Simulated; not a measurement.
# Simulated STM of bismuthene, 3 layers, AB, part 2 of 3

Wanted: filled- and empty-state images of bismuthene, 3 layers, AB.

Plane-wave DFT, LDA, built-in PAW (the session's first sound run).

So far. Step 2 (Relaxing the slab): The lattice constant a goes from 4.340 to 4.351 Å.

**3. Band densities for the images**

This step: plane-wave DFT, LDA, built-in PAW; Tersoff-Hamann images.

In the Tersoff-Hamann model the current follows the density of the states between the Fermi level and the bias, at the tip's place. That density is a faint tail, so the mesh is dense, empty bands are added and converged tightly, and narrow windows give the spectrum.

The cell differs from the one that the last finished run ended in (c 53.420 → 27.835 Å).

The input, input.yaml:

```yaml
crystal:
  lattice:
    - [4.3507250656, 0.0, 0.0]
    - [-2.1753625328, 3.7678384317, 0.0]
    - [0.0, 0.0, 27.8350346957]
  atoms:
    - { symbol: Bi, position: [0.6666666667, 0.3333333333, 0.3053705552] }
    - { symbol: Bi, position: [0.3333333333, 0.6666666667, 0.3644873314] }
    - { symbol: Bi, position: [0.0, 0.0, 0.4506063781] }
    - { symbol: Bi, position: [0.6666666667, 0.3333333333, 0.5099376461] }
    - { symbol: Bi, position: [0.6666666667, 0.3333333333, 0.6353920534] }
    - { symbol: Bi, position: [0.3333333333, 0.6666666667, 0.6946294448] }
kpoints:
  mp_grid: { grid: [18, 18, 1] }
hamiltonian:
  xc: lda
scf:
  occupations: { method: fermi_dirac, width: 0.05 }
  convergence: { dr2_threshold: 1.0e-09 }
  n_extra_bands: 13
efield:
  axis: 3
  dipole_correction: true
  ramp_position: 0.97
  ramp_width: 0.06
output:
  band_densities:
    - { e_range: [-1.0, 0] }
    - { e_range: [-1.5, 0] }
    - { e_range: [-2.5, 0] }
    - { e_range: [0, 1.0] }
    - { e_range: [0, 1.5] }
    - { e_range: [0, 2.5] }
    - { e_range: [-3.0, -2.8] }
    - { e_range: [-2.8, -2.6] }
    - { e_range: [-2.6, -2.4] }
    - { e_range: [-2.4, -2.2] }
    - { e_range: [-2.2, -2.0] }
    - { e_range: [-2.0, -1.8] }
    - { e_range: [-1.8, -1.6] }
    - { e_range: [-1.6, -1.4] }
    - { e_range: [-1.4, -1.2] }
    - { e_range: [-1.2, -1.0] }
    - { e_range: [-1.0, -0.8] }
    - { e_range: [-0.8, -0.6] }
    - { e_range: [-0.6, -0.4] }
    - { e_range: [-0.4, -0.2] }
    - { e_range: [-0.2, 0.0] }
    - { e_range: [0.0, 0.2] }
    - { e_range: [0.2, 0.4] }
    - { e_range: [0.4, 0.6] }
    - { e_range: [0.6, 0.8] }
    - { e_range: [0.8, 1.0] }
    - { e_range: [1.0, 1.2] }
    - { e_range: [1.2, 1.4] }
    - { e_range: [1.4, 1.6] }
    - { e_range: [1.6, 1.8] }
    - { e_range: [1.8, 2.0] }
    - { e_range: [2.0, 2.2] }
    - { e_range: [2.2, 2.4] }
    - { e_range: [2.4, 2.6] }
    - { e_range: [2.6, 2.8] }
    - { e_range: [2.8, 3.0] }
  band_residual_tolerance: 0.0001
  dos: { projected: true, e_range: [-5, 4] }
  write_potential: true
  write_density: true
  volumetric_format: npy
```

Command:

```
> dft run input.yaml --threads 2 --pin off --max-ram 3072MiB --backend cpu --events-out ev --progress --plain --runs-dir out
```

Numbers of over 12 decimals in the logs are rounded to 6 here.

The program printed:

```text
[...]
Crystal: 6 atoms, lattice volume = 456.295 Å³
Basis set: ecut = 420 eV, 8979 PW (Γ)
Bands: 58, of which v1, the nominal top of the filled ones, is band 45 counted from 1 (44 counted from 0)
Symmetry: 6 space group operations
[...]
k-points: 37 of 324 (time reversal used)
[...]
SCF iter   1: F=—  HF=-72514.174398 eV  |F-HF|=—  |Δ(HF+E_count)|=         —  Δρ=2.33e-3  dr2=1.25e-1  ethr=1.77e-3  p=-0.007 e·Å  D=-2.66e-3 V/Å  ΔV_dip=0.07 eV  dr2_dipole=1.31e-3  V_vac-E_F(+/−)=4.30/4.23 eV  ⟨swp⟩=8.8  Hψ=9762  notcnv=0  defer=72
efield: sawtooth ramp at fractional position 0.9700 (set: `efield.ramp_position`, or a place that a band, a saddle search or an elastic batch's reference lends), width 0.0600; the density the first Hamiltonian is built on has a dipole p = -0.007 e·Å; the dipole correction subtracts the counter field D = -2.66e-3 V/Å, which shifts the + side's vacuum level by +0.07 eV against the − side's; the planar-averaged density in the ramp window peaks in size at 2.3e-5 e/Å³
[...]
SCF iter   2: F=—  HF=-72514.198806 eV  |F-HF|=—  |Δ(HF+E_count)|=   2.44e-2  Δρ=2.49e-3  dr2=3.70e-1  ethr=1.39e-4  p=0.012 e·Å  D=4.79e-3 V/Å  ΔV_dip=-0.13 eV  dr2_dipole=1.05e-4  V_vac-E_F(+/−)=3.90/4.03 eV  ⟨swp⟩=3.2  Hψ=4687  notcnv=0  defer=150
[...]
SCF iter  10: F=-72514.165001 eV  HF=-72514.165001 eV  |F-HF|=2.91e-11  |Δ(HF+E_count)|=  9.90e-10  Δρ=1.29e-7  dr2=9.84e-11  ethr=1.11e-12  p=0.006 e·Å  D=2.27e-3 V/Å  ΔV_dip=-0.06 eV  dr2_dipole=1.83e-11  V_vac-E_F(+/−)=4.04/4.10 eV  ⟨swp⟩=18.5  Hψ=8538  notcnv=0
SCF 1 converged in 10 iterations: F = -72514.165001 eV  dr2 = 9.84e-11
[...]
NSCF: frozen V_eff on 22 k-points
efield: sawtooth ramp at fractional position 0.9700 (kept from the solve that this one continues, or follows in the run), width 0.0600; the density the first Hamiltonian is built on has a dipole p = 0.006 e·Å; the dipole correction subtracts the counter field D = 2.27e-3 V/Å, which shifts the + side's vacuum level by -0.06 eV against the − side's; the planar-averaged density in the ramp window peaks in size at 1.5e-7 e/Å³
[...]
SCF converged after 10 iterations
Free energy (F): -72514.165001 eV
[...]
Internal energy: -72514.155515 eV  (E = F + TS)
E sigma→0 (E₀):  -72514.160258 eV
Entropy (-TS):   -0.009485 eV (-1.581 meV/atom)
Fermi energy:    2.297174 eV
Dipole field:    D = 0.002275 V/Å  (p = 0.005736 e·Å, saw-weighted, corrected)
Work function:   Φ+ = 4.0393 eV   Φ− = 4.1026 eV
Levels:          The Fermi level and band energies are counted from a zero that moves with the ramp; work functions are not
[...]
--- Band table (eV; the first three rows and the last of 37) ---
  k-point 0: bands = [... 41 lower, 1.5812, 1.7359, 1.7359, 1.8295, 1.9302, 3.3213, 3.6957, 3.6957, ... 9 higher]
  k-point 1: bands = [... 41 lower, 1.5210, 1.5956, 1.6952, 2.2019, 2.4370, 3.1964, 3.5523, 3.7540, ... 9 higher]
  k-point 2: bands = [... 41 lower, 1.3507, 1.5713, 1.6286, 2.2401, 2.7221, 3.2173, 3.7416, 3.8936, ... 9 higher]
  k-point 36: bands = [... 41 lower, -0.2602, -0.0851, 0.0210, 0.7288, 2.9729, 3.2436, 3.6334, 3.9579, ... 9 higher]
--- Band densities, each state counted as filled ---
  window                                       electrons  max residual (eV)  cut levels
  e_range: [-1, 0]                              1.666667             4.2e-6           0
  e_range: [-1.5, 0]                            3.814815             4.2e-6           0
  e_range: [-2.5, 0]                            9.802469             4.2e-6           0
  e_range: [0, 1]                               2.987654             4.7e-5           0
  e_range: [0, 1.5]                             5.629630             4.7e-5           0
  e_range: [0, 2.5]                            10.654321             4.5e-5           0
  e_range: [-3, -2.8]                           1.129630             2.7e-6           0
  e_range: [-2.8, -2.6]                         1.327160             3.0e-6           0
  e_range: [-2.6, -2.4]                         0.901235             2.9e-6           0
  e_range: [-2.4, -2.2]                         1.506173             3.5e-6           0
  e_range: [-2.2, -2]                           1.043210             3.5e-6           0
  e_range: [-2, -1.8]                           0.925926             3.3e-6           0
  e_range: [-1.8, -1.6]                         1.574074             3.6e-6           0
  e_range: [-1.6, -1.4]                         1.067901             3.6e-6           0
  e_range: [-1.4, -1.2]                         0.820988             3.8e-6           0
  e_range: [-1.2, -1]                           0.753086             3.5e-6           0
  e_range: [-1, -0.8]                           0.555556             3.6e-6           0
  e_range: [-0.8, -0.6]                         0.530864             3.6e-6           0
  e_range: [-0.6, -0.4]                         0.166667             3.3e-6           0
  e_range: [-0.4, -0.2]                         0.191358             3.8e-6           0
  e_range: [-0.2, 0]                            0.222222             4.2e-6           0
  e_range: [0, 0.2]                             0.259259             4.7e-5           0
  e_range: [0.2, 0.4]                           0.277778             4.5e-5           0
  e_range: [0.4, 0.6]                           0.407407             4.4e-5           0
  e_range: [0.6, 0.8]                           1.290123             3.5e-5           0
  e_range: [0.8, 1]                             0.753086             3.5e-5           0
  e_range: [1, 1.2]                             0.932099             2.1e-5           0
  e_range: [1.2, 1.4]                           1.320988             3.3e-5           0
  e_range: [1.4, 1.6]                           0.870370             3.4e-5           0
  e_range: [1.6, 1.8]                           1.574074             1.7e-5           0
  e_range: [1.8, 2]                             0.666667             2.0e-5           0
  e_range: [2, 2.2]                             0.901235             2.1e-5           0
  e_range: [2.2, 2.4]                           0.870370             1.8e-5           0
  e_range: [2.4, 2.6]                           1.382716             2.1e-5           0
  e_range: [2.6, 2.8]                           1.475309             3.3e-5           0
  e_range: [2.8, 3]                             0.370370             2.0e-5           0
```

Wall time 1.9 min (2 threads of AMD EPYC 7R43, shared host); peak memory 1.3 GiB.

Numbers from this step:

| Quantity | Value |
| --- | --- |
| energy at zero smearing | -72514.1603 eV |
| work function, upper face | 4.039 eV |
| work function, lower face | 4.103 eV |
| dipole along the normal | 0.005736 e·Å |
| decay constant at -1 V | 1.058 Å⁻¹ |
| decay constant at -1.5 V | 1.099 Å⁻¹ |
| decay constant at -2.5 V | 1.180 Å⁻¹ |
| decay constant at +1 V | 0.9913 Å⁻¹ |
| decay constant at +1.5 V | 0.9516 Å⁻¹ |
| decay constant at +2.5 V | 0.9061 Å⁻¹ |
| step between the vacuum levels | -0.06332 eV |

Tip height over the top atom over a1 and a2. Constant current at the density 2.399e-05 e/Å^3, sample bias +1.5 V.

Ten even steps from '_' (4.950 Å) to '@' (5.041 Å), each cell a mean:
```
++++++++++++++********************************++++++++++++++
++++++++++********####################**********++++++++++++
++++++******########%%%%%%%%%%%%%%########******++++++++++++
++++******####%%%%%%%%%%%%%%%%%%%%%%######****++++++++++++++
++++****####%%%%%%@@@@@@@@@@@@@@%%%%######****++++++======++
++****####%%%%@@@@@@@@@@@@@@@@@@%%%%####**++++++==========++
++****####%%%%@@@@@@@@@@@@@@@@%%%%####**++++================
++****##%%%%@@@@@@@@@@@@@@@@%%%%####**++++====----------====
++**####%%%%@@@@@@@@@@@@@@%%%%##****++====----::::::----====
++**####%%%%@@@@@@@@@@@@%%%%##**++++==----::::::::::::----==
++**####%%%%%%@@@@@@%%%%####**++====--::::........::::----==
++****##%%%%%%%%%%%%####****++==--::::....______....::----==
++****####%%%%%%######**++++==--::....__________....::----==
++****############****++====--::....____________....::--====
++******####******++++==----::....______________..::::--====
++++************++++==----::::..______________....::----====
++++********++++++====--::::....____________....::::--====++
++++++++++++++++====----::::::..............::::------====++
++++++++++++++======------::::::::::::::::::::----========++
++++++++++++++========------------------------========++++++
++++++++++++++++==================================++++++++++
++++++++++++++++++++++++++++++++++++++++++++++++++++++++++++
```
Columns: a1 from 0 to 0.967; rows upwards: a2 from 0 to 0.967.

Tip height over the top atom over a1 and a2. Constant current at the density 1.093e-05 e/Å^3, sample bias +1 V.

Ten even steps from '_' (4.94 Å) to '@' (5.06 Å), each cell a mean:
```
============++++++++******************++++++++++============
========++++++********##############******++++++============
======++++******######%%%%%%%%%%######******++++============
====++++****####%%%%%%%%%%%%%%%%%%######****++++============
==++++****####%%%%@@@@@@@@@@@@%%%%%%####**++++==============
==++****####%%%%@@@@@@@@@@@@@@%%%%####****++======------====
++++**####%%%%@@@@@@@@@@@@@@@@%%%%##****++====------------==
++++**##%%%%@@@@@@@@@@@@@@@@%%%%##****++====------::------==
++****##%%%%@@@@@@@@@@@@@@%%%%##**++++==----::::::::::----==
++****##%%%%@@@@@@@@@@%%%%%%##**++++==--::::::....::::----==
++****##%%%%%%@@@@%%%%%%####**++====--::::..........::----==
++****####%%%%%%%%%%####**++++==--::::....______....::::--==
++****##############****++====--::....__________....::----==
++++****########****++++==----::....____________....::----==
++++++**********++++====----::....______________....::----==
==++++++++++++++++====----::....______________....::::----==
==++++++++++++======----::::....____________....::::----====
================------::::::..................::::------====
================------::::::::::::::::::::::::::--------====
================------------------------------------========
============================================================
======================++++++++++++++++++====================
```
Columns: a1 from 0 to 0.967; rows upwards: a2 from 0 to 0.967.

Tip height over the top atom over a1 and a2. Constant current at the density 5.503e-04 e/Å^3, sample bias -2.5 V.

Ten even steps from '0' (2.59 Å) to '9' (3.29 Å), each cell a mean:
```
122234455666777777666554332221
223345566777788777766554332222
233455677788888888776654332222
344566788899999888776654332222
445667888999999988776554332223
456778899999999988776543322233
566788999999999887765543222334
567788999999999887665433222344
667889999999998876654322222345
677889999999888766543221123345
677888999988877655432111123445
677788888887766543321101123445
667778887777655432110000123445
566777777665544321100000123345
556666666554432210000001123344
455555555443322110000001122344
444444443332221111001111222333
333333333222222211111222222233
222222222222222222222222222222
222222222333334444443333322222
111222233344455555544443332222
112223344455566666555544332221
```
Columns: a1 from 0 to 0.967; rows upwards: a2 from 0 to 0.967.

Tip height over the top atom over a1 and a2. Constant current at the density 4.916e-06 e/Å^3, sample bias -2.5 V.

Ten even steps from '0' (4.91 Å) to '9' (5.10 Å), each cell a mean:
```
222233444555666666555443332222
223334455666777776665544332222
233445566777888777665544332222
334456677888888887765544332222
344566788999999887765543322223
445677889999999887665443222223
456678899999999887654432222233
456778999999998876554322222234
566788999999988765543222122234
566788999998877654432211112234
566788888888776543321111112234
566778888777655432210000112234
556677777766544321100000112234
455666666655433211000000112234
455555555443322110000000112234
444444444333221100000000112233
334444333322211100000011122233
333333332222111111111111222223
222222222222222222222222222222
222222222222233333333222222222
222222223333344444433333322222
222223333444455555444433332222
```
Columns: a1 from 0 to 0.967; rows upwards: a2 from 0 to 0.967.

Density over a1 and a2. Constant height 5 Å over the top atom, sample bias -2.5 V.

Values in units of 1e-6 e/Å³, 12 rows by 16 columns, each cell a mean:
```
4.5 4.6 4.7 4.9 5.1 5.2 5.3 5.4 5.4 5.3 5.1 5.0 4.8 4.6 4.5 4.5
4.6 4.8 5.0 5.2 5.5 5.7 5.8 5.8 5.7 5.5 5.3 5.0 4.8 4.6 4.5 4.5
4.8 5.0 5.3 5.6 5.9 6.1 6.1 6.1 5.9 5.6 5.3 5.0 4.7 4.6 4.5 4.6
4.9 5.3 5.6 5.9 6.2 6.3 6.2 6.1 5.8 5.5 5.1 4.8 4.6 4.5 4.5 4.7
5.1 5.4 5.8 6.1 6.2 6.2 6.1 5.9 5.5 5.2 4.8 4.6 4.4 4.4 4.5 4.8
5.2 5.5 5.8 6.0 6.0 6.0 5.8 5.5 5.1 4.8 4.5 4.3 4.3 4.3 4.5 4.8
5.1 5.4 5.6 5.7 5.7 5.5 5.3 5.0 4.7 4.4 4.2 4.1 4.2 4.3 4.5 4.8
5.0 5.2 5.3 5.3 5.2 5.1 4.9 4.6 4.4 4.2 4.1 4.1 4.1 4.3 4.5 4.8
4.8 4.9 4.9 4.9 4.8 4.7 4.5 4.3 4.2 4.1 4.1 4.1 4.2 4.4 4.5 4.7
4.6 4.7 4.7 4.6 4.6 4.5 4.4 4.3 4.3 4.2 4.2 4.3 4.3 4.4 4.5 4.6
4.5 4.5 4.5 4.5 4.5 4.5 4.5 4.5 4.5 4.5 4.5 4.5 4.5 4.5 4.5 4.5
4.4 4.5 4.5 4.6 4.7 4.8 4.9 4.9 4.9 4.9 4.9 4.8 4.7 4.6 4.5 4.5
```
Columns: a1 from 0 to 0.967; rows upwards: a2 from 0 to 0.967.

Local density of states 4 A over the top atom against energy, zero at the Fermi level; values in e/(Å³ eV):

```
energy (eV)  mean over the cell  over Bi (atom 6)
      -2.90              4.1e-6            7.6e-6
      -2.70              7.5e-6            1.4e-5
      -2.50              8.1e-6            1.5e-5
      -2.30              2.3e-5            4.6e-5
      -2.10              1.4e-5            2.6e-5
      -1.90              1.8e-5            3.0e-5
      -1.70              2.9e-5            4.8e-5
      -1.50              2.6e-5            3.9e-5
      -1.30              8.5e-6            1.3e-5
      -1.10              1.8e-5            2.6e-5
      -0.90              1.6e-5            2.7e-5
      -0.70              2.7e-5            4.1e-5
      -0.50              1.0e-5            1.8e-5
      -0.30              2.0e-5            3.2e-5
      -0.10              4.5e-5            5.9e-5
       0.10              3.5e-5            4.2e-5
       0.30              2.9e-5            3.0e-5
       0.50              6.3e-5            7.3e-5
       0.70              1.8e-4            2.4e-4
       0.90              9.9e-5            1.3e-4
       1.10              9.5e-5            8.3e-5
       1.30              2.7e-4            3.2e-4
       1.50              1.6e-4            1.9e-4
       1.70              3.9e-4            5.3e-4
       1.90              1.4e-4            1.5e-4
       2.10              2.3e-4            3.3e-4
       2.30              3.0e-4            4.7e-4
       2.50              3.3e-4            5.5e-4
       2.70              4.1e-4            5.1e-4
       2.90              5.5e-5            6.9e-5
```

States from -1 to 0 eV. The planar mean of the window's density by height over the top atom:

```
height over the top atom (Å)  planar mean of the window's density (e/Å³)
                        1.50                                     0.00343
                        1.75                                     0.00222
                        2.00                                     0.00139
                        2.25                                      8.6e-4
                        2.50                                      5.2e-4
                        2.75                                      3.2e-4
                        3.00                                      1.9e-4
                        3.25                                      1.1e-4
                        3.50                                      6.8e-5
                        3.75                                      4.0e-5
                        4.00                                      2.4e-5
                        4.25                                      1.4e-5
                        4.50                                      8.1e-6
                        4.75                                      4.8e-6
                        5.00                                      2.8e-6
                        5.25                                      1.6e-6
                        5.50                                      9.4e-7
                        5.75                                      5.4e-7
                        6.00                                      3.2e-7
                        6.25                                      1.8e-7
                        6.50                                      1.1e-7
                        6.75                                      6.1e-8
```

Projected DOS per atom over height of the atomic layer and energy from the Fermi level. Layers: Bi Bi Bi Bi Bi Bi from below.

Values in states/eV, 22 rows by 6 columns, each cell a mean:
```
0.61 0.94 1.06 0.75 0.14 0.10
0.58 0.91 0.98 0.66 0.24 0.20
0.46 0.63 0.53 0.41 0.71 0.65
0.62 0.85 0.65 0.54 1.45 1.36
0.39 0.48 0.31 0.28 1.23 1.16
1.14 0.69 0.61 1.07 0.91 1.01
1.12 0.75 0.73 1.08 0.82 0.80
0.95 0.64 0.69 0.93 0.73 0.84
0.55 0.31 0.49 0.49 0.33 0.53
0.30 0.13 0.20 0.21 0.11 0.21
0.18 0.06 0.16 0.15 0.09 0.16
0.51 0.31 0.38 0.49 0.34 0.45
0.77 0.57 0.55 0.71 0.48 0.59
1.22 0.81 0.79 0.97 0.90 1.03
1.06 0.84 0.73 0.84 1.01 1.13
0.91 0.85 0.85 0.95 1.11 1.27
1.09 1.17 1.04 1.08 0.99 0.86
0.60 0.77 0.72 0.69 0.75 0.57
0.32 0.53 0.59 0.58 1.38 1.15
0.27 0.52 0.57 0.36 0.11 0.08
0.40 0.72 0.79 0.51 0.04 0.01
0.00 0.00 0.00 0.00 0.00 0.00
```
Columns: height of the atomic layer (Å) from 8.5 to 19.3 (not evenly spaced); rows upwards: energy from the Fermi level (eV) from -4.97 to 3.92.

Band density in the ca plane at fractional y = 0.333, with atoms of Bi within 0.2 Å of it.

Ten even steps from '0' (-0.31 × 1e-2 Å⁻³) to '9' (2.49 × 1e-2 Å⁻³), each cell a mean:
```
66664221122345666764212345444443221111111111
54675321112245655797313696434432211111111111
45366421111234335379424982433432111111111111
46467421111234267159424960562332111111111111
34476321111234434388323893333432111111111111
65675321112245655896312587434432211111111111
56654222222345566653212344344443221111111111
33433222223344443322111122234444332111111111
22232233333444332211111111124444432211111111
22332233333444332211111111224444432211111111
34443222223344443332111122234444332111111111
```
Columns run along c (16.0 Å, from fractional 0.30 to 0.87 of the cell), rows up along a (4.4 Å). Atoms in or near the plane, at fractional coordinates: Bi at (0.31, 0.67), Bi at (0.51, 0.67), Bi at (0.64, 0.67).

(Continued in part 3 of 3.)

[Logs are printed without paths, hosts, clocks, repeated set-up lines and the standing remarks that a program may print on its own settings, such as how far it seeks lower states.]

[Hosts, paths, dates, database ids (printed as entryN), source tags and the programs' standing remarks are cut or masked in the printed files.]
